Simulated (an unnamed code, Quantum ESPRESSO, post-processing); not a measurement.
# Calculated records

**Mg chain with one bond drawn out by 2.0 Å: ballistic transmission**

The cell holds 10 atoms: 10 Mg. Cell: a = 7.500 Å, b = 7.500 Å, c = 32.000 Å, α = 90.0°, β = 90.0°, γ = 90.0°. Regions: left lead, 5 atoms (5 Mg); right lead, 5 atoms (5 Mg). Vacuum lies along a and b. The structure is stacked along c, and the current runs across the ab planes.

* method: plane-wave DFT, PBE, GBRV ultrasoft pseudopotentials (and 3 further levels or steps)
* program: Quantum ESPRESSO 7.5, the unnamed code and post-processing
* settings of one run: cutoff 34 Ry, smearing, Marzari-Vanderbilt smearing, smearing width 0.01 Ry, SCF threshold 1.00e-7 Ry, gbrv-pbe-1.5 potentials, 1×1×3 k-mesh, mpi ranks 4, pools 1, omp threads 1
* notes: The geometry is as built, not relaxed, and the leads are short.
* conductance by pwcond, in doubt: 0 G₀
* conductance by the unnamed code: 0 G₀

pwcond (PBE, GBRV ultrasoft) gives 0 G₀ and the unnamed code (PAW) 0 G₀ a cell at the Fermi level; both codes find a gap in the lead at the Fermi level, so the value says nothing about the junction. No independent third code was run. In the second code the Fermi level lies in a gap of the lead, so a small shift of that gap decides the value.

Measured cost of this study's runs, whether or not they are used above (PBE, Mg, 10 atoms), on shared hosts:

| program | run | k-mesh | cutoff | hardware | wall time |
| --- | --- | --- | --- | --- | --- |
| unnamed code | SCF and transmission | 1×1×4 | 420 eV | 4 threads of Arm Neoverse V2 | 26 s |

Each time is that of one step. Some steps read the files of earlier runs, which need not all be listed here.

[Hosts, paths, dates, database ids (printed as entryN), source tags and the programs' standing remarks are cut or masked in the printed files.]

[Maps of the electrostatic potential energy from the unnamed code leave out the sawtooth potential of an applied field or a dipole correction, so their vacuum need not be flat; planar profiles and work functions include it.]
